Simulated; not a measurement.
# Y on Al(100): change of the work function, part 4 of 5

Wanted: Δφ(θ) for Y/Al(100), starting from the hollow site.

Plane-wave DFT, PBE, built-in PAW (the session's first sound run).

So far, work function, upper face (eV): step 2 (the clean slab) 4.32; step 3 (37 atoms, coverage 0.111 ML, cell 3x3) 2.70; step 4 (17 atoms, coverage 0.25 ML, cell 2x2) 2.59; step 5 (18 atoms, coverage 0.5 ML, cell 2x2) 3.23.

**7. The 0.25 ML cell at another level of theory, cutoff 979.61 eV, functional PBE**

This step: plane-wave DFT, PBE, norm-conserving.

System of this step: YAl16 (Y/Al(100)). The cell holds 17 atoms: 16 Al and 1 Y. Its edges and angles: a = 5.728 Å, b = 5.728 Å, c = 26.768 Å, α = 90.0°, β = 90.0°, γ = 90.0°. Vacuum lies along c.

The geometry is kept and the functional is PBE; other changes against the main runs: norm-conserving files and cutoff 420 → 979.61.

input.yaml reads:

```yaml
crystal:
  lattice:
    - [5.7275649276, 0.0, 0.0]
    - [0.0, 5.7275649276, 0.0]
    - [0.0, 0.0, 26.7678114554]
  atoms:
    - { symbol: Al, position: [0.25, 0.25, 0.3362247233] }
    - { symbol: Al, position: [0.0, 0.0, 0.411875286] }
    - { symbol: Al, position: [0.25, 0.25, 0.4922838762] }
    - { symbol: Al, position: [-0.0042532022, -0.0042532022, 0.5681977226] }
    - { symbol: Al, position: [0.25, 0.75, 0.3362247233] }
    - { symbol: Al, position: [0.0, 0.5, 0.411875286] }
    - { symbol: Al, position: [0.25, 0.75, 0.4906505598] }
    - { symbol: Al, position: [-0.0042532022, 0.5042532022, 0.5681977226] }
    - { symbol: Al, position: [0.75, 0.25, 0.3362247233] }
    - { symbol: Al, position: [0.5, 0.0, 0.411875286] }
    - { symbol: Al, position: [0.75, 0.25, 0.4906505598] }
    - { symbol: Al, position: [0.5042532022, -0.0042532022, 0.5681977226] }
    - { symbol: Al, position: [0.75, 0.75, 0.3362247233] }
    - { symbol: Al, position: [0.5, 0.5, 0.411875286] }
    - { symbol: Al, position: [0.75, 0.75, 0.4916477316] }
    - { symbol: Al, position: [0.5042532022, 0.5042532022, 0.5681977226] }
    - { symbol: "Y", position: [0.25, 0.25, 0.6472558543] }
kpoints:
  mp_grid: { grid: [5, 5, 1] }
hamiltonian:
  xc: pbe
  pseudopotentials: { kind: nc }
scf:
  occupations: { method: fermi_dirac, width: 0.1 }
  convergence: { dr2_threshold: 1.0e-08 }
efield:
  axis: 3
  dipole_correction: true
  ramp_position: 0.97
  ramp_width: 0.06
output:
  write_potential: true
  write_density: true
  volumetric_format: npy
```

Launch:

```sh
dft run input.yaml --threads 4 --pin off --max-ram 6144MiB --backend cpu --events-out ev --progress --plain --runs-dir out
```

Numbers of over 12 decimals in the logs are rounded to 6 here.

The program printed:

```text
[...]
Crystal: 17 atoms, lattice volume = 878.118 Å³
Basis set: ecut = 979.609905 eV, 61249 PW (Γ)
Bands: 47, of which v1, the nominal top of the filled ones, is band 30 counted from 1 (29 counted from 0)
Symmetry: 8 space group operations
[...]
k-points: 6 of 25
[...]
SCF iter   1: F=—  HF=-3786.578467 eV  |F-HF|=—  |Δ(HF+E_count)|=         —  Δρ=1.66e-2  dr2=3.28e1  ethr=3.10e-3  p=-0.000 e·Å  D=-5.39e-9 V/Å  ΔV_dip=0.00 eV  dr2_dipole=2.85e0  V_vac-E_F(+/−)=6.32/6.32 eV  ⟨swp⟩=9.0  Hψ=1783  notcnv=0
[...]
SCF iter  14: F=-3782.192169 eV  HF=-3782.192169 eV  |F-HF|=6.18e-10  |Δ(HF+E_count)|=   1.76e-9  Δρ=1.22e-7  dr2=6.22e-10  ethr=1.69e-11  p=0.305 e·Å  D=6.28e-2 V/Å  ΔV_dip=-1.68 eV  dr2_dipole=3.26e-10  V_vac-E_F(+/−)=2.59/4.27 eV  ⟨swp⟩=18.0  Hψ=1477  notcnv=0
SCF 1 converged in 14 iterations: F = -3782.192169 eV  dr2 = 6.22e-10
[...]
SCF converged after 14 iterations
Free energy (F): -3782.192169 eV
[...]
Internal energy: -3781.919563 eV  (E = F + TS)
E sigma→0 (E₀):  -3782.055866 eV
Entropy (-TS):   -0.272606 eV (-16.036 meV/atom)
Fermi energy:    0.558016 eV
Dipole field:    D = 0.062778 V/Å  (p = 0.304650 e·Å, saw-weighted, corrected)
Work function:   Φ+ = 2.5929 eV   Φ− = 4.2733 eV
[...]
--- Band table (eV; the first three rows and the last of 6) ---
  k-point 0: bands = [... 26 lower, -0.4815, -0.0184, -0.0184, 0.1268, 0.1817, 0.2962, 0.5025, 0.7293, ... 13 higher]
  k-point 1: bands = [... 26 lower, -0.0528, 0.1972, 0.2412, 0.3278, 0.3968, 0.8228, 0.8514, 0.8545, ... 13 higher]
  k-point 2: bands = [... 26 lower, -0.4740, -0.1371, 0.4408, 0.7555, 0.9028, 0.9456, 1.0105, 1.1715, ... 13 higher]
  k-point 5: bands = [... 26 lower, 0.3877, 0.4612, 0.5877, 0.7386, 1.0147, 1.1697, 1.4220, 1.4693, ... 13 higher]
```

Elapsed: 83 s, on 4 threads of AMD EPYC 7R43, shared host; peak memory 3.4 GiB; 5.2 min of CPU time.

In the SCF lines HF is the Harris–Foulkes energy and dr2 the Hartree energy of the density residual, in eV; the loop may stop once dr2 is under the threshold and the program's other checks hold. Hψ counts applications of the Hamiltonian.

Numbers from this step:

```
energy at zero smearing        : -3782.0559 eV
work function, upper face      : 2.593 eV
work function, lower face      : 4.273 eV
dipole along the normal        : 0.3046 e·Å
step between the vacuum levels : -1.680 eV
```

The work function comes to 2.59 eV, -0.00 eV from the first level.

**8. The 0.25 ML cell at another level of theory, cutoff 420 eV, functional PBEsol**

This step: plane-wave DFT, PBEsol, built-in PAW.

The geometry is kept and the functional is PBEsol.

Edit input.yaml of step 7 so:

```diff
@@ -26,4 +26,3 @@
 hamiltonian:
-  xc: pbe
-  pseudopotentials: { kind: nc }
+  xc: pbesol
 scf:
```

The program printed:

```text
[...]
Crystal: 17 atoms, lattice volume = 878.118 Å³
Basis set: ecut = 420 eV, 17293 PW (Γ)
Bands: 47, of which v1, the nominal top of the filled ones, is band 30 counted from 1 (29 counted from 0)
Symmetry: 8 space group operations
[...]
k-points: 6 of 25
[...]
SCF iter   1: F=—  HF=-12182.931254 eV  |F-HF|=—  |Δ(HF+E_count)|=         —  Δρ=3.57e-3  dr2=4.32e0  ethr=1.77e-3  p=0.339 e·Å  D=6.98e-2 V/Å  ΔV_dip=-1.87 eV  dr2_dipole=2.02e0  V_vac-E_F(+/−)=2.42/4.28 eV  ⟨swp⟩=17.3  Hψ=2180  notcnv=0
[...]
SCF iter   9: F=-12182.804636 eV  HF=-12182.804636 eV  |F-HF|=2.05e-9  |Δ(HF+E_count)|=   3.10e-8  Δρ=4.53e-7  dr2=9.07e-9  ethr=1.69e-11  p=0.307 e·Å  D=6.33e-2 V/Å  ΔV_dip=-1.70 eV  dr2_dipole=5.42e-10  V_vac-E_F(+/−)=2.63/4.32 eV  ⟨swp⟩=12.0  Hψ=959  notcnv=0
SCF 1 converged in 9 iterations: F = -12182.804636 eV  dr2 = 9.07e-9
[...]
SCF converged after 9 iterations
Free energy (F): -12182.804636 eV
[...]
Internal energy: -12182.531747 eV  (E = F + TS)
E sigma→0 (E₀):  -12182.668192 eV
Entropy (-TS):   -0.272889 eV (-16.052 meV/atom)
Fermi energy:    0.504424 eV
Dipole field:    D = 0.063346 V/Å  (p = 0.307405 e·Å, saw-weighted, corrected)
Work function:   Φ+ = 2.6251 eV   Φ− = 4.3208 eV
[...]
--- Band table (eV; the first three rows and the last of 6) ---
  k-point 0: bands = [... 26 lower, -0.5434, -0.0663, -0.0663, 0.0709, 0.1357, 0.2280, 0.4532, 0.6705, ... 13 higher]
  k-point 1: bands = [... 26 lower, -0.1019, 0.1523, 0.1922, 0.2734, 0.3390, 0.7703, 0.7956, 0.7961, ... 13 higher]
  k-point 2: bands = [... 26 lower, -0.5226, -0.1953, 0.3926, 0.7012, 0.8469, 0.8964, 0.9551, 1.1195, ... 13 higher]
  k-point 5: bands = [... 26 lower, 0.3315, 0.4043, 0.5350, 0.6821, 0.9613, 1.1166, 1.3620, 1.4144, ... 13 higher]
```

It took 15 s on 4 threads; peak memory 1.3 GiB; 54 s of CPU time.

Numbers from this step:

```
energy at zero smearing        : -12182.6682 eV
work function, upper face      : 2.625 eV
work function, lower face      : 4.321 eV
dipole along the normal        : 0.3074 e·Å
step between the vacuum levels : -1.696 eV
```

The work function comes to 2.63 eV, +0.03 eV from the first level.

**9. The 0.25 ML cell at another level of theory, cutoff 900 eV, functional PBE**

This step: plane-wave DFT, PBE, JTH PAW.

The geometry is kept and the functional is PBE; other changes against the main runs: JTH PAW files and cutoff 420 → 900.

Edit input.yaml of step 8 so:

```diff
@@ -26,3 +26,4 @@
 hamiltonian:
-  xc: pbesol
+  xc: pbe
+  pseudopotentials: { kind: paw, source: jth }
 scf:
```

The program printed:

```text
[...]
k-point 0: bands = [... 26 lower, -0.4849, -0.0242, -0.0242, 0.1232, 0.1775, 0.2920, 0.4991, 0.7253, ... 13 higher]
  k-point 1: bands = [... 26 lower, -0.0588, 0.1921, 0.2365, 0.3238, 0.3922, 0.8186, 0.8483, 0.8505, ... 13 higher]
  k-point 2: bands = [... 26 lower, -0.4789, -0.1414, 0.4354, 0.7517, 0.8980, 0.9407, 1.0066, 1.1675, ... 13 higher]
  k-point 5: bands = [... 26 lower, 0.3832, 0.4568, 0.5831, 0.7341, 1.0120, 1.1650, 1.4187, 1.4660, ... 13 higher]
[key lines of the parts left out:]
SCF converged after 15 iterations
Free energy (F): -12439.787948 eV
Fermi energy:    0.553546 eV
Dipole field:    D = 0.062652 V/Å  (p = 0.304035 e·Å, saw-weighted, corrected)
Work function:   Φ+ = 2.5962 eV   Φ− = 4.2732 eV
```

The job ended after 75 s (4 threads; peak memory 3.7 GiB; 4.7 min of CPU time).

The work function comes to 2.60 eV, +0.00 eV from the first level.

**10. The 0.25 ML cell at another level of theory, cutoff 420 eV, functional RPBE**

This step: plane-wave DFT, RPBE, built-in PAW.

The geometry is kept and the functional is RPBE.

Edit input.yaml of step 9 so:

```diff
@@ -26,4 +26,3 @@
 hamiltonian:
-  xc: pbe
-  pseudopotentials: { kind: paw, source: jth }
+  xc: rpbe
 scf:
```

The program printed:

```text
[...]
Crystal: 17 atoms, lattice volume = 878.118 Å³
Basis set: ecut = 420 eV, 17293 PW (Γ)
Bands: 47, of which v1, the nominal top of the filled ones, is band 30 counted from 1 (29 counted from 0)
Symmetry: 8 space group operations
[...]
k-points: 6 of 25
[...]
k-point 0: bands = [... 26 lower, -0.3646, 0.0749, 0.0749, 0.2361, 0.2911, 0.4121, 0.6331, 0.8424, ... 13 higher]
  k-point 1: bands = [... 26 lower, 0.0372, 0.2988, 0.3433, 0.4348, 0.5103, 0.9183, 0.9608, 0.9608, ... 13 higher]
  k-point 2: bands = [... 26 lower, -0.3757, -0.0422, 0.5348, 0.8646, 1.0100, 1.0389, 1.1102, 1.2784, ... 13 higher]
  k-point 5: bands = [... 26 lower, 0.4801, 0.5535, 0.6776, 0.8316, 1.1442, 1.2569, 1.5304, 1.5743, ... 13 higher]
[key lines of the parts left out:]
SCF converged after 10 iterations
Free energy (F): -12498.623016 eV
Fermi energy:    0.658312 eV
Dipole field:    D = 0.064811 V/Å  (p = 0.314514 e·Å, saw-weighted, corrected)
Work function:   Φ+ = 2.4665 eV   Φ− = 4.2014 eV
```

It took 15 s on 4 threads; peak memory 1.3 GiB; 53 s of CPU time.

The work function comes to 2.47 eV, -0.13 eV from the first level.

**11. Comparing the runs**

Times are for 4 threads of AMD EPYC 7R43, shared host. Results by setting:

| no. | functional | work function, upper face (eV) | dipole along the normal (e·Å) | time | memory (GiB) |
| --- | --- | --- | --- | --- | --- |
| 1 | pbe | 2.593 | 0.3046 | 83 s | 3.4 |
| 2 | pbesol | 2.625 | 0.3074 | 15 s | 1.3 |
| 3 | pbe | 2.596 | 0.3040 | 75 s | 3.7 |
| 4 | rpbe | 2.466 | 0.3145 | 15 s | 1.3 |

**12. A changed input**

This step: plane-wave DFT, PBE, built-in PAW.

System of this step: YAl8 (Y/Al(100)). The cell holds 18 atoms: 16 Al and 2 Y. Its edges and angles: a = 5.728 Å, b = 5.728 Å, c = 26.768 Å, α = 90.0°, β = 90.0°, γ = 90.0°. Vacuum lies along c.

An input spoilt on purpose, to show how the run answers: it repeats the earlier run at 0.5 ML with efield.amplitude to 1.5, and scf.max_iter set to 75.

input.yaml reads:

```yaml
crystal:
  lattice:
    - [5.7275649276, 0.0, 0.0]
    - [0.0, 5.7275649276, 0.0]
    - [0.0, 0.0, 26.7678114554]
  atoms:
    - { symbol: Al, position: [0.25, 0.25, 0.3362247233] }
    - { symbol: Al, position: [0.0, 0.0, 0.411875286] }
    - { symbol: Al, position: [0.25, 0.25, 0.4905099232] }
    - { symbol: Al, position: [0.0, 0.0, 0.5680704416] }
    - { symbol: Al, position: [0.25, 0.75, 0.3362247233] }
    - { symbol: Al, position: [0.0, 0.5, 0.411875286] }
    - { symbol: Al, position: [0.25, 0.75, 0.4905099232] }
    - { symbol: Al, position: [0.0, 0.5, 0.5680704416] }
    - { symbol: Al, position: [0.75, 0.25, 0.3362247233] }
    - { symbol: Al, position: [0.5, 0.0, 0.411875286] }
    - { symbol: Al, position: [0.75, 0.25, 0.4905099232] }
    - { symbol: Al, position: [0.5, 0.0, 0.5680704416] }
    - { symbol: Al, position: [0.75, 0.75, 0.3362247233] }
    - { symbol: Al, position: [0.5, 0.5, 0.411875286] }
    - { symbol: Al, position: [0.75, 0.75, 0.4905099232] }
    - { symbol: Al, position: [0.5, 0.5, 0.5680704416] }
    - { symbol: "Y", position: [0.25, 0.25, 0.6637752767] }
    - { symbol: "Y", position: [0.75, 0.75, 0.6637752767] }
kpoints:
  mp_grid: { grid: [5, 5, 1] }
hamiltonian:
  xc: pbe
scf:
  occupations: { method: fermi_dirac, width: 0.1 }
  convergence: { dr2_threshold: 1.0e-08 }
  max_iter: 75
efield:
  axis: 3
  dipole_correction: true
  ramp_position: 0.97
  ramp_width: 0.06
  amplitude: 1.5
relax:
  f_tol: 0.02
  max_steps: 60
  constraints: [{ sites: [0, 1, 4, 5, 8, 9, 12, 13] }]
output:
  bader: true
  dos: { projected: true, e_range: [-8, 4] }
  write_potential: true
  write_density: true
  volumetric_format: npy
```

The program printed:

```text
[...]
Crystal: 18 atoms, lattice volume = 878.118 Å³
Basis set: ecut = 420 eV, 17293 PW (Γ), exchange–correlation on 80×80×360 points (8 copies of the dense FFT grid, shifted against one another)
Bands: 53, of which v1, the nominal top of the filled ones, is band 35 counted from 1 (34 counted from 0)
Symmetry: 16 space group operations
[...]
k-points: 6 of 25
[...]
SCF iter   1: F=—  HF=-16302.841687 eV  |F-HF|=—  |Δ(HF+E_count)|=         —  Δρ=2.06e-2  dr2=7.93e1  ethr=3.10e-3  p=3.758 e·Å  D=7.74e-1 V/Å  ΔV_dip=-20.73 eV  dr2_dipole=3.22e0  V_vac-E_F(+/−)=14.83/4.32 eV  ⟨swp⟩=13.2  Hψ=2200  notcnv=0
[...]
SCF iter  11: F=-16296.440794 eV  HF=-16296.440794 eV  |F-HF|=1.46e-9  |Δ(HF+E_count)|=   1.84e-8  Δρ=4.82e-7  dr2=6.85e-9  ethr=1.43e-11  p=3.683 e·Å  D=7.59e-1 V/Å  ΔV_dip=-20.32 eV  dr2_dipole=2.07e-9  V_vac-E_F(+/−)=11.24/0.65 eV  ⟨swp⟩=21.7  Hψ=3381  notcnv=0
WARN: efield: at this solve's end the planar-averaged density reaches 1.79e-4 e/Å³ inside the ramp window [0.9326, 0.1753] (bound 1e-5 e/Å³); the window's nearer edge stands 4.31 Å from this solve's nearest atom along the axis. Its free energy, forces, stress, dipole, levels and responses can be off, and this figure does not tell by how much. The cell may have no vacuum along `efield.axis`. A short vacuum, a low `basis.ecutwfc` or `basis.ecutrho_ratio` and negative occupations (`scf.occupations.method`) can put density there. See the manual's quickstart, § The vacuum guard
SCF 1 converged in 11 iterations: F = -16296.440794 eV  dr2 = 6.85e-9
[...]
relax step   1: F+E_penalty+E_count = -16296.44079384 eV  Δ(F+E_penalty+E_count) = +0.000e0 eV  max|allowed force component| = 9.436e-1 eV/Å  Δτ_max = 0.0000 Å  (11 SCF iters, accepted)
[...]
SCF iter   9: F=-16296.718248 eV  HF=-16296.718248 eV  |F-HF|=4.17e-9  |Δ(HF+E_count)|=   1.86e-8  Δρ=2.70e-7  dr2=2.21e-9  ethr=1.43e-11  p=3.661 e·Å  D=7.54e-1 V/Å  ΔV_dip=-20.19 eV  dr2_dipole=2.77e-10  V_vac-E_F(+/−)=11.39/0.68 eV  ⟨swp⟩=13.8  Hψ=2580  notcnv=0
[...]
SCF 2 converged in 9 iterations: F = -16296.718248 eV  dr2 = 2.21e-9
relax step   2: F+E_penalty+E_count = -16296.71824763 eV  Δ(F+E_penalty+E_count) = -2.775e-1 eV  max|allowed force component| = 1.560e-1 eV/Å  Δτ_max = 0.1619 Å  (9 SCF iters, accepted)
[...]
SCF iter   9: F=-16296.728951 eV  HF=-16296.728951 eV  |F-HF|=2.35e-10  |Δ(HF+E_count)|=   1.42e-8  Δρ=1.01e-7  dr2=5.31e-10  ethr=1.43e-11  p=3.644 e·Å  D=7.51e-1 V/Å  ΔV_dip=-20.10 eV  dr2_dipole=1.54e-10  V_vac-E_F(+/−)=11.50/0.69 eV  ⟨swp⟩=12.7  Hψ=2487  notcnv=0
[...]
SCF 3 converged in 9 iterations: F = -16296.728951 eV  dr2 = 5.31e-10
relax step   3: F+E_penalty+E_count = -16296.72895104 eV  Δ(F+E_penalty+E_count) = -1.070e-2 eV  max|allowed force component| = 6.239e-2 eV/Å  Δτ_max = 0.0774 Å  (9 SCF iters, accepted)
SCF iter   1: F=—  HF=-16296.731003 eV  |F-HF|=—  |Δ(HF+E_count)|=         —  Δρ=5.22e-4  dr2=1.23e-2  ethr=9.68e-5  p=3.644 e·Å  D=7.51e-1 V/Å  ΔV_dip=-20.10 eV  dr2_dipole=2.14e-3  V_vac-E_F(+/−)=11.50/0.69 eV  ⟨swp⟩=2.3  Hψ=664  notcnv=0
[...]
SCF iter   8: F=-16296.730715 eV  HF=-16296.730715 eV  |F-HF|=2.47e-9  |Δ(HF+E_count)|=   7.66e-9  Δρ=1.59e-7  dr2=5.87e-10  ethr=1.43e-11  p=3.650 e·Å  D=7.52e-1 V/Å  ΔV_dip=-20.13 eV  dr2_dipole=1.15e-10  V_vac-E_F(+/−)=11.46/0.69 eV  ⟨swp⟩=11.0  Hψ=2208  notcnv=0
[...]
SCF 4 converged in 8 iterations: F = -16296.730715 eV  dr2 = 5.87e-10
relax step   4: F+E_penalty+E_count = -16296.73071492 eV  Δ(F+E_penalty+E_count) = -1.764e-3 eV  max|allowed force component| = 1.274e-2 eV/Å  Δτ_max = 0.0256 Å  (8 SCF iters, accepted)
[...]
SCF converged after 8 iterations
Free energy (F): -16296.730715 eV
[...]
Internal energy: -16296.384883 eV  (E = F + TS)
E sigma→0 (E₀):  -16296.557799 eV
Entropy (-TS):   -0.345832 eV (-19.213 meV/atom)
Fermi energy:    0.895074 eV
Dipole field:    D = 0.752131 V/Å  (p = 3.649931 e·Å, saw-weighted, corrected)
Work function:   not extracted (applied field tilts the vacuum); planar V_es + V_field profile in the machine report
[...]
Vacuum region:   at the solve's end the planar-averaged density reaches 1.94e-4 e/Å³ inside the ramp window [0.9326, 0.1753] (bound 1e-5 e/Å³)
[...]
--- Forces (eV/Å), atoms counted from 1 ---
  atom   1  Al    -0.00000000     0.00000000    -0.09920092
  atom   2  Al    -0.00000000    -0.00000000     0.14074196
  atom   3  Al    -0.00000000     0.00000000     0.01273948
  atom   4  Al     0.00000000     0.00000000     0.00167432
  atom   5  Al     0.00000000    -0.00000000    -0.18342603
  atom   6  Al    -0.00000000     0.00000000     0.14074196
  atom   7  Al     0.00000000    -0.00000000    -0.00790681
  atom   8  Al     0.00000000    -0.00000000     0.00167432
  atom   9  Al     0.00000000     0.00000000    -0.18342603
  atom  10  Al    -0.00000000     0.00000000     0.14074196
  atom  11  Al     0.00000000     0.00000000    -0.00790681
  atom  12  Al     0.00000000    -0.00000000     0.00167432
  atom  13  Al     0.00000000    -0.00000000    -0.09920092
  atom  14  Al    -0.00000000    -0.00000000     0.14074196
  atom  15  Al     0.00000000     0.00000000     0.01273948
  atom  16  Al     0.00000000     0.00000000     0.00167432
  atom  17  Y     -0.00000000    -0.00000000    -0.00173064
  atom  18  Y      0.00000000     0.00000000    -0.00173064
  max |Σ_I F_I| component: 1.06e-2 eV/Å
--- Band table (eV; the first three rows and the last of 6) ---
  k-point 0: bands = [... 31 lower, -0.0536, 0.0461, 0.0461, 0.0991, 0.3252, 0.3382, 1.0125, 1.3091, ... 14 higher]
  k-point 1: bands = [... 31 lower, 0.0681, 0.1816, 0.3512, 0.5206, 0.8077, 0.9068, 1.2224, 1.2543, ... 14 higher]
  k-point 2: bands = [... 31 lower, 0.0807, 0.4393, 0.5569, 0.8732, 0.9584, 0.9952, 1.2866, 1.5841, ... 14 higher]
  k-point 5: bands = [... 31 lower, 0.6224, 0.7458, 0.8716, 1.2624, 1.3437, 1.3517, 1.3972, 1.4895, ... 14 higher]
--- Relaxed structure (4 steps of the walk, 4 accepted, 0 SCFs on fresh bases) ---
  F+E_penalty+E_count = -16296.73071492 eV   max|allowed force component| = 1.274e-2 eV/Å
  atoms:
    - { symbol: Al, position: [0.250000, 0.250000, 0.336225] }
    - { symbol: Al, position: [0.0, 0.0, 0.411875] }
    - { symbol: Al, position: [0.250000, 0.250000, 0.492316] }
    - { symbol: Al, position: [0, 0, 0.569986] }
    - { symbol: Al, position: [0.250000, 0.750000, 0.336225] }
    - { symbol: Al, position: [0.0, 0.500000, 0.411875] }
    - { symbol: Al, position: [0.250000, 0.750000, 0.492281] }
    - { symbol: Al, position: [0, 0.500000, 0.569986] }
    - { symbol: Al, position: [0.750000, 0.250000, 0.336225] }
    - { symbol: Al, position: [0.500000, 0.0, 0.411875] }
    - { symbol: Al, position: [0.750000, 0.250000, 0.492281] }
    - { symbol: Al, position: [0.500000, 0, 0.569986] }
    - { symbol: Al, position: [0.750000, 0.750000, 0.336225] }
    - { symbol: Al, position: [0.500000, 0.500000, 0.411875] }
    - { symbol: Al, position: [0.750000, 0.750000, 0.492316] }
    - { symbol: Al, position: [0.500000, 0.500000, 0.569986] }
    - { symbol: Y, position: [0.250000, 0.250000, 0.655791] }
    - { symbol: Y, position: [0.750000, 0.750000, 0.655791] }
--- Bader charges: 18 sites ---
  site symbol  charge [e]  shift [e]
     0     Al     -0.0412     0.0000
     1     Al     -0.0152     0.0000
     2     Al      0.0029     0.0000
     3     Al     -0.3478     0.0000
     4     Al     -0.0682     0.0000
     5     Al     -0.0152     0.0000
     6     Al     -0.0808     0.0000
     7     Al     -0.3478     0.0000
     8     Al     -0.0682     0.0000
     9     Al     -0.0152     0.0000
    10     Al     -0.0808     0.0000
    11     Al     -0.3478     0.0000
    12     Al     -0.0412     0.0000
    13     Al     -0.0152     0.0000
    14     Al      0.0029     0.0000
    15     Al     -0.3478     0.0000
    16      Y      0.9133     0.0000
    17      Y      0.9133     0.0000
  estimated error of the sums over rays = 2.8e-4 e
```

Elapsed: 1.8 min, on 4 threads; peak memory 1.4 GiB; 6.7 min of CPU time.

| quantity | this run | earlier run | difference |
| --- | --- | --- | --- |
| dipole along the normal (e·Å) | 3.650 | 0.1958 | 3.5 |

The applied field differs between the two, so the dipoles differ in any case.

In so strong a field the program warns of density in the ramp of the sawtooth; these numbers are not the system's.

(Part 4 of 5 ends here.)

[Logs are printed without paths, hosts, clocks, repeated set-up lines and the standing remarks that a program may print on its own settings, such as how far it seeks lower states.]

[Hosts, paths, dates, database ids (printed as entryN), source tags and the programs' standing remarks are cut or masked in the printed files.]

[Maps of the electrostatic potential energy from the program leave out the sawtooth potential of an applied field or a dipole correction, so their vacuum need not be flat; planar profiles and work functions include it.]
